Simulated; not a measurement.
# I(V) of Au(111) / 5.5 Å vacuum / Ti(0001), part 2 of 2

How does Au(111) / 5.5 Å vacuum / Ti(0001) conduct as the bias rises, and where does the voltage fall?

unnamed code; unnamed-code plane-wave DFT, PBE, PAW files; density and current solved under bias between two reservoirs (Landauer), atoms on ideal sites; PAW set soft_1.

So far. Step 2 (The bias sweep): The biased cycles converged, and the potential of a lead differs from one period to the next by at most 51 meV, more than the few hundredths of an eV wanted.

## (4) The same junction, with changed settings

A repeat with a changed input, to see how far the result depends on it.

This step: unnamed-code plane-wave DFT, PBE, PAW files; density and current solved under bias between two reservoirs (Landauer), atoms on ideal sites; changed: hamiltonian.pseudopotentials = {"kind": "paw", "source": "jth"} (unnamed code).

The input, input.yaml:

```yaml
crystal:
  lattice:
    - [2.8837582304, 0.0, 0.0]
    - [-1.4418791152, 2.4974078859, 0.0]
    - [0.0, 0.0, 65.1126776486]
  atoms:
    - { symbol: Au, position: [0.0, 0.0, 0.1075059459] }
    - { symbol: Au, position: [0.3333333333, 0.6666666667, 0.1436675479] }
    - { symbol: Au, position: [0.6666666667, 0.3333333333, 0.1798291499] }
    - { symbol: Au, position: [0.0, 0.0, 0.2159907519] }
    - { symbol: Au, position: [0.3333333333, 0.6666666667, 0.252152354] }
    - { symbol: Au, position: [0.6666666667, 0.3333333333, 0.288313956] }
    - { symbol: Au, position: [0.0, 0.0, 0.324475558] }
    - { symbol: Au, position: [0.3333333333, 0.6666666667, 0.36063716] }
    - { symbol: Au, position: [0.6666666667, 0.3333333333, 0.396798762] }
    - { symbol: Au, position: [0.0, 0.0, 0.432960364] }
    - { symbol: Au, position: [0.3333333333, 0.6666666667, 0.469121966] }
    - { symbol: Ti, position: [0.3333333333, 0.6666666667, 0.5535909235] }
    - { symbol: Ti, position: [0.6666666667, 0.3333333333, 0.5912468269] }
    - { symbol: Ti, position: [0.3333333333, 0.6666666667, 0.6289027303] }
    - { symbol: Ti, position: [0.6666666667, 0.3333333333, 0.6665586337] }
    - { symbol: Ti, position: [0.3333333333, 0.6666666667, 0.7042145371] }
    - { symbol: Ti, position: [0.6666666667, 0.3333333333, 0.7418704405] }
    - { symbol: Ti, position: [0.3333333333, 0.6666666667, 0.7795263439] }
    - { symbol: Ti, position: [0.6666666667, 0.3333333333, 0.8171822473] }
    - { symbol: Ti, position: [0.3333333333, 0.6666666667, 0.8548381507] }
    - { symbol: Ti, position: [0.6666666667, 0.3333333333, 0.8924940541] }
kpoints:
  mp_grid: { grid: [8, 8, 1] }
hamiltonian:
  xc: pbe
  pseudopotentials: { kind: paw, source: jth }
scf:
  occupations: { method: fermi_dirac, width: 0.1 }
  max_iter: 80
output:
  current_voltage:
    leads: [[4, 5], [15, 17]]
    bias: [0.5, -0.5, 1.0, -1.0]
    kmesh: [22, 22]
    de: 0.036
    electrode_ends: [10, 11]
  write_potential: true
  write_density: true
  volumetric_format: npy
```

The run is started by

```bash
$ dft run input.yaml --threads 4 --pin off --max-ram 15360MiB --backend cpu --events-out ev --progress --plain --runs-dir out
```

Numbers of over 12 decimals in the logs are rounded to 6 here.

The log of the run:

```text
Warning: <dir> the checks of this Au dataset prove no rule for summing its radial tables, as where they were carried onto another mesh than they were made on, and Gregory's rule is taken, under which a leading mesh point left out moves its sums only by what lay on the interval it spanned. That does not make them correct, and they differ from Quantum ESPRESSO's on this file; a re-export a fraction of a mesh step off can move them. hamiltonian.pseudopotentials.radial_quadrature: simpson_from_first_knot sums it by `pw.x`'s rule; on a PAW file no value gives `pw.x`'s numbers. What more to know: hamiltonian.pseudopotentials.radial_quadrature, in the input reference
Warning: <dir> the checks of this Ti dataset prove no rule for summing its radial tables, as where they were carried onto another mesh than they were made on, and Gregory's rule is taken, under which a leading mesh point left out moves its sums only by what lay on the interval it spanned. That does not make them correct, and they differ from Quantum ESPRESSO's on this file; a re-export a fraction of a mesh step off can move them. hamiltonian.pseudopotentials.radial_quadrature: simpson_from_first_knot sums it by `pw.x`'s rule; on a PAW file no value gives `pw.x`'s numbers. What more to know: hamiltonian.pseudopotentials.radial_quadrature, in the input reference
Warning: basis.ecutrho_ratio 4 (ecutrho = 4920 eV, dense FFT grid 36×36×750): the grid does not resolve the core-correction charge of Ti (measure 0.16 e/Å^2.5); warned from 0.08. The energy and each atom's force then go with where the atoms sit on the grid: [figures from the program's tests cut] If this deck is also warned that a cutoff or its ratio is below what is recommended, mend that before anything below. First try basis.xc_grid, which is 1 on this run (the dense grid itself), where it is not refused (2, then 3). Above 1 the core-correction charge is laid on the exchange–correlation grid, and this warning is never given, whether or not the level is enough: [rest of the remark cut]
Engine: dft, aarch64-unknown-linux-gnu
Pseudopotentials: kind: paw
Pseudopotential: Au, paw, valence charge 11, recommended cutoff 750 eV (normal), Au.paw
Pseudopotential: Ti, paw, valence charge 12, recommended cutoff 1230 eV (normal), Ti.paw
Functional definition: PBE
  parameter kappa = 0.804
  parameter beta = 0.066725
  exchange = pbe_x(kappa = kappa, mu = beta*pi^2/3)
  correlation = pbe_c(beta = beta)
Crystal: 21 atoms, lattice volume = 468.936 Å³
Basis set: ecut = 1230 eV, 45943 PW (Γ)
Bands: 145, of which v1, the nominal top of the filled ones, is band 121 counted from 1 (120 counted from 0)
Symmetry: 6 space group operations
Space group: P3m1 (ITA 156), of the structure as read, at distance tolerance 7.8e-5 Å
[...]
SCF iter  16: F=-140998.867559 eV  HF=-140998.867559 eV  |F-HF|=8.73e-10  |Δ(HF+E_count)|=   2.62e-9  Δρ=2.09e-7  dr2=1.35e-9  ethr=4.15e-11  ⟨swp⟩=9.2  Hψ=3640  notcnv=0
SCF 1 converged in 16 iterations: F = -140998.867559 eV  dr2 = 1.35e-9
[...]
bias +0 V, iteration  1: dr2 2.47e-1 eV, mean Fermi level 10.4185 eV
bias +0 V, iteration  2: dr2 2.07e-3 eV, mean Fermi level 10.4230 eV
bias +0 V, iteration  3: dr2 7.35e-4 eV, mean Fermi level 10.4228 eV
bias +0 V, iteration  4: dr2 1.91e-4 eV, mean Fermi level 10.4231 eV
bias +0 V, iteration  5: dr2 3.56e-5 eV, mean Fermi level 10.4231 eV
bias +0 V, iteration  6: dr2 4.08e-6 eV, mean Fermi level 10.4231 eV
bias +0 V, iteration  7: dr2 4.94e-7 eV, mean Fermi level 10.4231 eV
bias +0 V, iteration  8: dr2 3.71e-7 eV, mean Fermi level 10.4231 eV
[...]
bias -1 V, iteration  9: dr2 2.55e-7 eV, mean Fermi level 10.4267 eV
bias -1 V, iteration 10: dr2 3.65e-7 eV, mean Fermi level 10.4267 eV
bias -1 V, iteration 11: dr2 2.26e-7 eV, mean Fermi level 10.4267 eV
bias -1 V, iteration 12: dr2 7.73e-9 eV, mean Fermi level 10.4267 eV
transmission: 281 of 2756 steps passed
transmission: 554 of 2756 steps passed
[...]
transmission: 1659 of 2756 steps passed
WARN: the run was ended behind the SCF: a stop after 1908 completed steps of the transmission. The result of record stands; what else was asked for is given out only as far as it was finished by then, or is formed of that. The run will not end as completed
SCF converged after 16 iterations
Free energy (F): -140998.867559 eV
Harris-Foulkes:  -140998.867559 eV  (|F-HF|=8.73e-10)
Internal energy: -140998.203094 eV  (E = F + TS)
E sigma→0 (E₀):  -140998.535327 eV
Entropy (-TS):   -0.664465 eV (-31.641 meV/atom)
Fermi energy:    10.418335 eV
--- Per-component energies (eV) ---
  E_band       = -1167.049904
  E_kinetic    = 4868.035167
  E_local      = -216558.672207  (includes V_loc(G=0)·N_el)
  E_nonlocal   = 3619.903636
  E_hartree    = 106058.764026
  E_xc         = -1772.847704
  E_vxc        = -2041.167442  (∫ρ·V_xc dr)
  E_paw        = -117797.322442  (= ΣΔE_a)
  E_vpaw       = -3172.677216  (= ΣTr[D̂ρ^β])
  E_aug_tail   = -0.000115  (compensation charges beyond the density's cutoff)
  E_ewald      = 80583.936545
  E_smearing   = -0.664465  (= −TS)
  E_closure    = -0.000000  (closes the sum)
  Σ components = -140998.867559   (vs F -140998.867559, Δ=0.00e0)
--- Band table (eV; the first three rows and the last of 10) ---
  k-point 0: bands = [... 117 lower, 10.1847, 10.2158, 10.2739, 10.3467, 10.4329, 10.5043, 10.6039, 10.6699, ... 20 higher]
  k-point 1: bands = [... 117 lower, 10.0624, 10.0858, 10.2422, 10.3529, 10.4426, 10.5716, 10.7007, 10.7049, ... 20 higher]
  k-point 2: bands = [... 117 lower, 9.8596, 10.0271, 10.1908, 10.2261, 10.2649, 10.4118, 10.4393, 10.5750, ... 20 higher]
  k-point 9: bands = [... 117 lower, 10.4390, 10.5132, 10.5923, 10.6403, 10.6741, 10.6933, 10.6973, 10.8593, ... 20 higher]
Error: SIGTERM received: cancelled by the caller after 1908 completed steps of the transmission, in an analysis behind the self-consistent cycle: that cycle's result was reported, and what else the deck asks for behind it is given out only as far as it was finished by then, or is formed of that: a resume of the run directory makes the rest
```

Wall time 2.1 h (4 threads of Arm Neoverse V1, shared host); peak memory 11 GiB.

The run was cut off at the time limit after its SCF loop had closed; no result of it is taken.

The program's message: “Error: SIGTERM received: cancelled by the caller after 1908 completed steps of the transmission, in an analysis behind the self-consistent cycle: that cycle's result was reported, and what else the de …”

## (5) Outcome

```
conductance at 0 V        : 8.0e13 S/m²
current density at -1 V   : -5.35e13 A/m²
current density at -0.5 V : -3.48e13 A/m²
current density at 0.5 V  : 2.96e13 A/m²
current density at 1 V    : 4.84e13 A/m²
voltage drop at 1 V       : 0.964 V
```

The junction passes 4.8e13 A/m² at 1 V and has a conductance of 8.0e13 S/m² at 0 V. With 0.074 G0 per surface cell the junction lies between tunnelling and contact. 96.4 % of the bias falls between the cuts in the two leads at 1 V, the rest at the reservoirs. From 0.5 to 1 V in size, I/V changes by a factor of 0.82 on the positive branch (sublinear) and 0.77 on the negative one (sublinear). The conductance at 0 V is 1.3 times I/V at 0.5 V: the 0 V transmission averaged over ±0.25 eV is 0.067; the step from there to 0.055 is the change of the transmission under bias. At ±1 V the current is 1.1 times larger when the upper lead has the higher Fermi level, and the half mesh gives the same sense (1.1). The leads' potential fails to repeat by up to 51 meV, more than the few hundredths of an eV wanted. On every other k-point the current differs by up to 3.8 % (at -0.5 V), a sign, though no proof, that the mesh serves. Spin-orbit coupling is left out, which matters for Au. Ti(0001) is compressed by 2.2 % in plane to fit Au(111), at its own atomic volume.

[Logs are printed without paths, hosts, clocks, repeated set-up lines and the standing remarks that a program may print on its own settings, such as how far it seeks lower states.]

[Hosts, paths, dates, database ids (printed as entryN), source tags and the programs' standing remarks are cut or masked in the printed files.]
